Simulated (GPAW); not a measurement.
## Al2O2 monolayer: work function by functional and basis

The cell holds 4 atoms: 2 O and 2 Al. Its edges and angles: a = 2.948 Å, b = 2.948 Å, c = 21.987 Å, α = 90.0°, β = 90.0°, γ = 120.0°. Vacuum lies along c.

```
method                                                                              : GPAW, PAW setups; slab in vacuum (and 2 further levels or steps)
program                                                                             : GPAW 26.7.0
settings of one run                                                                 : mode pw, cutoff 500 eV, PBE, k mesh (12, 12), fermi-dirac smearing, smearing width 0.05 eV, nbands 200, dipole on, probe 6.8 Å, vac 9 Å
cost                                                                                : 9 runs, 10 min in all on 1 thread of Arm Neoverse V1, shared host (the runs of this entry)
notes                                                                               : Work functions of a gapped slab move with the place of the Fermi level in the gap; over the runs without a planted fault the highest filled level on the mesh lies 4.90 (RPBE) to 5.73 eV (vdW-DF2) under the upper vacuum level. The layer’s cell and atoms come from the relaxation; spin-orbit coupling and temperature are left out.
work function, upper and lower face (Fermi level placed in the gap by the smearing) : 4.429 and 4.437 eV
ionisation energy from the upper face (highest filled level on the mesh)            : 5.04 eV
electron affinity from the upper face (lowest empty Kohn-Sham level on the mesh)    : 3.80 eV
dipole along the normal                                                             : 3.2e-4 e Å
```

With plane waves and PBE the ionisation energy from the upper face is 5.04 eV and the Kohn-Sham electron affinity 3.80 eV. The levels nearest the Fermi level on the mesh lie 1.24 eV apart, so the slab is gapped there: the smearing puts the Fermi level inside the gap, and from either face the ionisation energy is the work function plus 0.61 eV. Both are Kohn-Sham levels on the mesh, and semilocal gaps are too small, so the affinity tends to come out too large and the ionisation energy too small.

[Logs are printed without paths, hosts, clocks, repeated set-up lines and the standing remarks that a program may print on its own settings, such as how far it seeks lower states.]

[Hosts, paths, dates, database ids (printed as entryN), source tags and the programs' standing remarks are cut or masked in the printed files.]
